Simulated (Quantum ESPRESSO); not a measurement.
**Magnetic state of FeO (Wuestite) from several starts**

Wanted: the moments of FeO (Wuestite) and the energy of each order that was tried.

Calculated with Quantum ESPRESSO 7.5; PBEsol; plane waves with GBRV 1.5 PBEsol potentials, no spin-orbit coupling.

The database entry behind the starting cell differs from later determinations by our own check (inexact against later determinations), so it need not match the best structure at ambient conditions.

## Step 1: Set-up

Symmetry: Fm-3m, No. 225, cubic system. The conventional cell has a = 4.311 Å, b = 4.311 Å, c = 4.311 Å, α = 90.00°, β = 90.00°, γ = 90.00°. Nearest to Fe lie 6 O at 2.16 Å. Nearest to O lie 6 Fe at 2.16 Å. Farther neighbours and most contacts between anions are not listed.

The cell comes from the Crystallography Open Database.

## Step 2: Start 1: ferro +

The signs are those of the starting moments on the seeded atoms, the atoms that are given a moment.

Input file pw.in:

```
&CONTROL
  calculation = 'scf'
  prefix = 'pwscf'
  outdir = './tmp'
  pseudo_dir = './pseudo'
  disk_io = 'nowf'
/
&SYSTEM
  ibrav = 0
  celldm(1) = 8
  nat = 2
  ntyp = 2
  ecutwfc = 40
  ecutrho = 280
  nbnd = 20
  occupations = 'smearing'
  smearing = 'fd'
  degauss = 0.00367493
  nspin = 2
  starting_magnetization(1) = 0.25
  starting_magnetization(2) = 0
/
&ELECTRONS
  conv_thr = 4d-09
  electron_maxstep = 150
  mixing_beta = 0.3
/
ATOMIC_SPECIES
Fe     55.8450 fe_pbesol_v1.5.uspp.F.UPF
O      15.9990 o_pbesol_v1.2.uspp.F.UPF
CELL_PARAMETERS alat
   0.0000000000000    0.5091394611273    0.5091394611273
   0.5091394611273    0.0000000000000    0.5091394611273
   0.5091394611273    0.5091394611273    0.0000000000000
ATOMIC_POSITIONS crystal
Fe      0.0000000000    0.0000000000    0.0000000000
O       0.5000000000    0.5000000000    0.5000000000
K_POINTS automatic
8 8 8 0 0 0
```

The run is started by

```console
> OMP_NUM_THREADS=1 mpirun -n 4 pw.x -nk 4 -in pw.in > pw.out
```

The program printed:

```text
Program PWSCF v.7.5 starts

     Message from routine setup:
     using ibrav=0 with symmetry is DISCOURAGED, use correct ibrav instead

     K-points division:     npool     =       4
     Subspace diagonalization in iterative solution of the eigenvalue problem:

     G-vector sticks info
     --------------------
     sticks:   dense  smooth     PW     G-vecs:    dense   smooth      PW
     Sum         649     367    121                10777     4645     893

     Using Slab Decomposition

     bravais-lattice index     =            0
     lattice parameter (alat)  =       8.0000  a.u.
     unit-cell volume          =     135.1482 (a.u.)^3
     number of atoms/cell      =            2
     number of atomic types    =            2
     number of electrons       =        22.00
     number of Kohn-Sham states=           20
     kinetic-energy cutoff     =      40.0000  Ry
     charge density cutoff     =     280.0000  Ry
     scf convergence threshold =      4.0E-09
     mixing beta               =       0.3000
     number of iterations used =            8  plain     mixing
     Exchange-correlation= SLA  PW   PSX  PSC
                           (   1   4  10   8   0   0   0)

     celldm(1)=   8.000000  celldm(2)=   0.000000  celldm(3)=   0.000000
     celldm(4)=   0.000000  celldm(5)=   0.000000  celldm(6)=   0.000000

     crystal axes: (cart. coord. in units of alat)
               a(1) = (   0.000000   0.509139   0.509139 )
               a(2) = (   0.509139   0.000000   0.509139 )
               a(3) = (   0.509139   0.509139   0.000000 )

     reciprocal axes: (cart. coord. in units 2 pi/alat)
               b(1) = ( -0.982049  0.982049  0.982049 )
               b(2) = (  0.982049 -0.982049  0.982049 )
               b(3) = (  0.982049  0.982049 -0.982049 )

     PseudoPot. # 1 for Fe read from file:
     fe_pbesol_v1.5.uspp.F.UPF
     Pseudo is Ultrasoft + core correction, Zval = 16.0
     Generated by new atomic code, or converted to UPF format
     Using radial grid of  861 points,  6 beta functions with:
                l(1) =   0
                l(2) =   0
                l(3) =   1
                l(4) =   1
                l(5) =   2
                l(6) =   2
     Q(r) pseudized with  8 coefficients,  rinner =    1.000   1.000   1.000
                                                       1.000   1.000

     PseudoPot. # 2 for O  read from file:
     o_pbesol_v1.2.uspp.F.UPF
     Pseudo is Ultrasoft + core correction, Zval =  6.0
     Generated by new atomic code, or converted to UPF format
     Using radial grid of  737 points,  5 beta functions with:
                l(1) =   0
                l(2) =   0
                l(3) =   1
                l(4) =   1
                l(5) =   2
     Q(r) pseudized with  8 coefficients,  rinner =    0.900   0.900   0.900
                                                       0.900   0.900

     atomic species   valence    mass     pseudopotential
     Fe               16.00    55.84500     Fe( 1.00)
     O                 6.00    15.99900     O ( 1.00)

     Starting magnetic structure
     atomic species   magnetization
     Fe              0.250
     O               0.000

     48 Sym. Ops., with inversion, found

   Cartesian axes

     site n.     atom                  positions (alat units)
         1        Fe     tau(   1) = (   0.0000000   0.0000000   0.0000000  )
         2        O      tau(   2) = (   0.5091395   0.5091395   0.5091395  )

     number of k points=    29  Fermi-Dirac smearing, width (Ry)=  0.0037
                       cart. coord. in units 2pi/alat
        k(    1) = (   0.0000000   0.0000000   0.0000000), wk =   0.0019531
        k(    2) = (   0.1227561   0.1227561  -0.1227561), wk =   0.0156250
        k(    3) = (   0.2455123   0.2455123  -0.2455123), wk =   0.0156250
        k(    4) = (   0.3682684   0.3682684  -0.3682684), wk =   0.0156250
        k(    5) = (  -0.4910246  -0.4910246   0.4910246), wk =   0.0078125
        [... 24 further k-points ...]

     Dense  grid:    10777 G-vectors     FFT dimensions: (  32,  32,  32)

     Smooth grid:     4645 G-vectors     FFT dimensions: (  24,  24,  24)

     Check: negative core charge=   -0.000047
     Generating pointlists ...
     new r_m :   0.2100 (alat units)  1.6802 (a.u.) for type    1
     new r_m :   0.2100 (alat units)  1.6802 (a.u.) for type    2

     Initial potential from superposition of free atoms

     starting charge      21.0000, renormalised to      22.0000
     Starting wfcs are   17 randomized atomic wfcs +    3 random wfcs

     Self-consistent Calculation

     iteration #  1     ecut=    40.00 Ry     beta= 0.30
     Davidson diagonalization with overlap
     ethr =  1.00E-02,  avg # of iterations =  5.3

     total energy              =    -282.24573279 Ry
     estimated scf accuracy    <       0.64598009 Ry

     total magnetization       =     4.11 Bohr mag/cell
     absolute magnetization    =     4.11 Bohr mag/cell

     iteration #  2     ecut=    40.00 Ry     beta= 0.30
     Davidson diagonalization with overlap
     ethr =  2.94E-03,  avg # of iterations =  1.8

     total energy              =    -282.38507877 Ry
     estimated scf accuracy    <       0.09993555 Ry

     total magnetization       =     3.85 Bohr mag/cell
     absolute magnetization    =     3.85 Bohr mag/cell

     iteration #  3     ecut=    40.00 Ry     beta= 0.30
     Davidson diagonalization with overlap
     ethr =  4.54E-04,  avg # of iterations =  1.5

     total energy              =    -282.40406898 Ry
     estimated scf accuracy    <       0.00993344 Ry

     total magnetization       =     4.00 Bohr mag/cell
     absolute magnetization    =     4.00 Bohr mag/cell

     [... further iterations left out ...]

     iteration #  7     ecut=    40.00 Ry     beta= 0.30
     Davidson diagonalization with overlap
     ethr =  1.16E-07,  avg # of iterations =  2.0

     total energy              =    -282.40732544 Ry
     estimated scf accuracy    <       0.00000114 Ry

     total magnetization       =     4.00 Bohr mag/cell
     absolute magnetization    =     4.02 Bohr mag/cell

     iteration #  8     ecut=    40.00 Ry     beta= 0.30
     Davidson diagonalization with overlap
     ethr =  5.19E-09,  avg # of iterations =  1.6

     total energy              =    -282.40732618 Ry
     estimated scf accuracy    <       0.00000026 Ry

     total magnetization       =     4.00 Bohr mag/cell
     absolute magnetization    =     4.02 Bohr mag/cell

     iteration #  9     ecut=    40.00 Ry     beta= 0.30
     Davidson diagonalization with overlap
     ethr =  1.19E-09,  avg # of iterations =  2.0

     total energy              =    -282.40732633 Ry
     estimated scf accuracy    <       0.00000003 Ry

     total magnetization       =     4.00 Bohr mag/cell
     absolute magnetization    =     4.02 Bohr mag/cell

     iteration # 10     ecut=    40.00 Ry     beta= 0.30
     Davidson diagonalization with overlap
     ethr =  1.50E-10,  avg # of iterations =  1.4

     Magnetic moment per site  (integrated on atomic sphere of radius R)
     atom   1 (R=0.210)  charge= 13.5344  magn=  3.4565
     atom   2 (R=0.210)  charge=  5.8112  magn=  0.3234

     End of self-consistent calculation

     [... lines left out ...]
     the Fermi energy is    14.3926 ev

!    total energy              =    -282.40732644 Ry
     estimated scf accuracy    <          1.0E-09 Ry
     smearing contrib. (-TS)   =      -0.00095406 Ry
     internal energy E=F+TS    =    -282.40637238 Ry

     The total energy is F=E-TS. E is the sum of the following terms:
     one-electron contribution =    -136.51877321 Ry
     hartree contribution      =      80.35521987 Ry
     xc contribution           =     -36.21526302 Ry
     ewald contribution        =    -190.02755602 Ry

     total magnetization       =     4.00 Bohr mag/cell
     absolute magnetization    =     4.02 Bohr mag/cell

     convergence has been achieved in  10 iterations

=------------------------------------------------------------------------------=
   JOB DONE.
=------------------------------------------------------------------------------=
```

Wall time 3.1 s (4 MPI ranks of Intel Xeon 6975P-C (Granite Rapids), shared host); peak memory 0.27 GiB; 12 s of CPU time.

Spin moment in the atom's sphere by atom:

```
atom  spin moment in the atom's sphere (μB)
 Fe1                                   3.46
  O2                                   0.32
```

Numbers from this step:

```yaml
smearing_term_ts: 0.01298 eV
magnetization: 4.004 μB
absolute_magnetization: 4.016 μB
final_state: ferromagnetic
```

## Step 3: Start 2: antiferro q=(0,1/2,1/2) +−

The cell is doubled to 4 atoms to hold this order. The wavevector q is in fractions of the reciprocal vectors of the crystal's primitive cell, as the cells of these inputs are built from it; moments change sign between cells as cos(2π q·R).

Input file pw.in:

```
&CONTROL
  calculation = 'scf'
  prefix = 'pwscf'
  outdir = './tmp'
  pseudo_dir = './pseudo'
  disk_io = 'nowf'
/
&SYSTEM
  ibrav = 0
  celldm(1) = 8
  nat = 4
  ntyp = 3
  ecutwfc = 40
  ecutrho = 280
  nbnd = 31
  occupations = 'smearing'
  smearing = 'fd'
  degauss = 0.00367493
  nspin = 2
  starting_magnetization(1) = 0.25
  starting_magnetization(2) = -0.25
  starting_magnetization(3) = 0
/
&ELECTRONS
  conv_thr = 8d-09
  electron_maxstep = 150
  mixing_beta = 0.3
/
ATOMIC_SPECIES
Fe1    55.8450 fe_pbesol_v1.5.uspp.F.UPF
Fe2    55.8450 fe_pbesol_v1.5.uspp.F.UPF
O      15.9990 o_pbesol_v1.2.uspp.F.UPF
CELL_PARAMETERS alat
   0.0000000000000    0.5091394611273    0.5091394611273
   1.0182789222546    0.0000000000000    1.0182789222546
   1.0182789222546    0.5091394611273    0.5091394611273
ATOMIC_POSITIONS crystal
Fe1     0.0000000000    0.0000000000    0.0000000000
Fe2     0.0000000000    0.5000000000    0.0000000000
O       0.5000000000    0.0000000000    0.5000000000
O       0.5000000000    0.5000000000    0.5000000000
K_POINTS automatic
8 4 8 0 0 0
```

The program printed:

```text
[banner, memory and clock lines left out]
Program PWSCF v.7.5 starts

     Message from routine setup:
     using ibrav=0 with symmetry is DISCOURAGED, use correct ibrav instead

     bravais-lattice index     =            0
     lattice parameter (alat)  =       8.0000  a.u.
     unit-cell volume          =     270.2964 (a.u.)^3
     number of atoms/cell      =            4
     number of atomic types    =            3
     number of electrons       =        44.00
     number of Kohn-Sham states=           31
     kinetic-energy cutoff     =      40.0000  Ry
     charge density cutoff     =     280.0000  Ry
     scf convergence threshold =      8.0E-09
     mixing beta               =       0.3000
     number of iterations used =            8  plain     mixing
     Exchange-correlation= SLA  PW   PSX  PSC
                           (   1   4  10   8   0   0   0)

     celldm(1)=   8.000000  celldm(2)=   0.000000  celldm(3)=   0.000000
     celldm(4)=   0.000000  celldm(5)=   0.000000  celldm(6)=   0.000000

     crystal axes: (cart. coord. in units of alat)
               a(1) = (   0.000000   0.509139   0.509139 )
               a(2) = (   1.018279   0.000000   1.018279 )
               a(3) = (   1.018279   0.509139   0.509139 )

     reciprocal axes: (cart. coord. in units 2 pi/alat)
               b(1) = ( -0.982049  0.982049  0.982049 )
               b(2) = ( -0.000000 -0.982049  0.982049 )
               b(3) = (  0.982049  0.982049 -0.982049 )

     PseudoPot. # 1 for Fe read from file:
     fe_pbesol_v1.5.uspp.F.UPF
     Pseudo is Ultrasoft + core correction, Zval = 16.0

     PseudoPot. # 2 for Fe read from file:
     fe_pbesol_v1.5.uspp.F.UPF
     Pseudo is Ultrasoft + core correction, Zval = 16.0

     PseudoPot. # 3 for O  read from file:
     o_pbesol_v1.2.uspp.F.UPF
     Pseudo is Ultrasoft + core correction, Zval =  6.0

     atomic species   valence    mass     pseudopotential
     Fe1              16.00    55.84500     Fe( 1.00)
     Fe2              16.00    55.84500     Fe( 1.00)
     O                 6.00    15.99900     O ( 1.00)

     Starting magnetic structure
     atomic species   magnetization
     Fe1             0.250
     Fe2            -0.250
     O               0.000

     16 Sym. Ops., with inversion, found

   Cartesian axes

     site n.     atom                  positions (alat units)
         1        Fe1    tau(   1) = (   0.0000000   0.0000000   0.0000000  )
         2        Fe2    tau(   2) = (   0.5091395   0.0000000   0.5091395  )
         3        O      tau(   3) = (   0.5091395   0.5091395   0.5091395  )
         4        O      tau(   4) = (   1.0182789   0.5091395   1.0182789  )

     number of k points=    39  Fermi-Dirac smearing, width (Ry)=  0.0037
                       cart. coord. in units 2pi/alat
        k(    1) = (   0.0000000   0.0000000   0.0000000), wk =   0.0039062
        k(    2) = (   0.1227561   0.1227561  -0.1227561), wk =   0.0312500
        k(    3) = (   0.2455123   0.2455123  -0.2455123), wk =   0.0312500
        k(    4) = (   0.3682684   0.3682684  -0.3682684), wk =   0.0312500
        k(    5) = (  -0.4910246  -0.4910246   0.4910246), wk =   0.0078125
        [... 34 further k-points ...]

     Dense  grid:    21495 G-vectors     FFT dimensions: (  32,  64,  54)

     Smooth grid:     9213 G-vectors     FFT dimensions: (  24,  48,  45)

     Check: negative core charge=   -0.000047
     Generating pointlists ...
     new r_m :   0.2100 (alat units)  1.6802 (a.u.) for type    1
     new r_m :   0.2100 (alat units)  1.6802 (a.u.) for type    2
     new r_m :   0.2100 (alat units)  1.6802 (a.u.) for type    3

     Initial potential from superposition of free atoms

     starting charge      42.0000, renormalised to      44.0000
     Starting wfcs are   34 randomized atomic wfcs

     Self-consistent Calculation

     iteration #  1     ecut=    40.00 Ry     beta= 0.30
     Davidson diagonalization with overlap
     ethr =  1.00E-02,  avg # of iterations =  2.7

     total energy              =    -564.50046809 Ry
     estimated scf accuracy    <       1.16182347 Ry

     total magnetization       =    -0.00 Bohr mag/cell
     absolute magnetization    =     7.74 Bohr mag/cell

     iteration #  2     ecut=    40.00 Ry     beta= 0.30
     Davidson diagonalization with overlap
     ethr =  2.64E-03,  avg # of iterations =  2.1

     total energy              =    -564.74043019 Ry
     estimated scf accuracy    <       0.19624257 Ry

     total magnetization       =     0.01 Bohr mag/cell
     absolute magnetization    =     7.11 Bohr mag/cell

     [... further iterations left out ...]

     iteration # 12     ecut=    40.00 Ry     beta= 0.30
     Davidson diagonalization with overlap
     ethr =  1.07E-10,  avg # of iterations =  2.1

     total energy              =    -564.77827386 Ry
     estimated scf accuracy    <       0.00000004 Ry

     total magnetization       =    -0.00 Bohr mag/cell
     absolute magnetization    =     7.47 Bohr mag/cell

     iteration # 13     ecut=    40.00 Ry     beta= 0.30
     Davidson diagonalization with overlap
     ethr =  9.16E-11,  avg # of iterations =  1.0

     Magnetic moment per site  (integrated on atomic sphere of radius R)
     atom   1 (R=0.210)  charge= 13.5484  magn=  3.3680
     atom   2 (R=0.210)  charge= 13.5484  magn= -3.3680
     atom   3 (R=0.210)  charge=  5.8065  magn= -0.1116
     atom   4 (R=0.210)  charge=  5.8065  magn=  0.1116

     End of self-consistent calculation

     [... lines left out ...]
     the Fermi energy is    14.5223 ev

!    total energy              =    -564.77827389 Ry
     estimated scf accuracy    <          5.1E-10 Ry
     smearing contrib. (-TS)   =      -0.00393124 Ry
     internal energy E=F+TS    =    -564.77434266 Ry

     The total energy is F=E-TS. E is the sum of the following terms:
     one-electron contribution =    -273.25253603 Ry
     hartree contribution      =     160.95464150 Ry
     xc contribution           =     -72.42133609 Ry
     ewald contribution        =    -380.05511204 Ry

     total magnetization       =     0.00 Bohr mag/cell
     absolute magnetization    =     7.47 Bohr mag/cell

     convergence has been achieved in  13 iterations
```

Wall time 15 s (4 MPI ranks); peak memory 0.43 GiB; 59 s of CPU time.

Spin moment in the atom's sphere by atom:

```
atom  spin moment in the atom's sphere (μB)
 Fe1                                   3.37
 Fe2                                  -3.37
  O3                                  -0.11
  O4                                   0.11
```

This step gave:

```yaml
smearing_term_ts: 0.05349 eV
magnetization: 0 μB
absolute_magnetization: 7.468 μB
final_state: antiferromagnetic
```

(Part 1 of 2 ends here.)

[Logs and program files are shortened in this print: banners, set-up blocks, solver, clock and traceback lines can be left out without a mark of their own.]

[Logs are printed without paths, hosts, clocks, repeated set-up lines and the standing remarks that a program may print on its own settings, such as how far it seeks lower states.]

[Hosts, paths, dates, database ids (printed as entryN), source tags and the programs' standing remarks are cut or masked in the printed files.]

[Where a cell is said to come from a database of computed structures, the database is the Materials Project.]
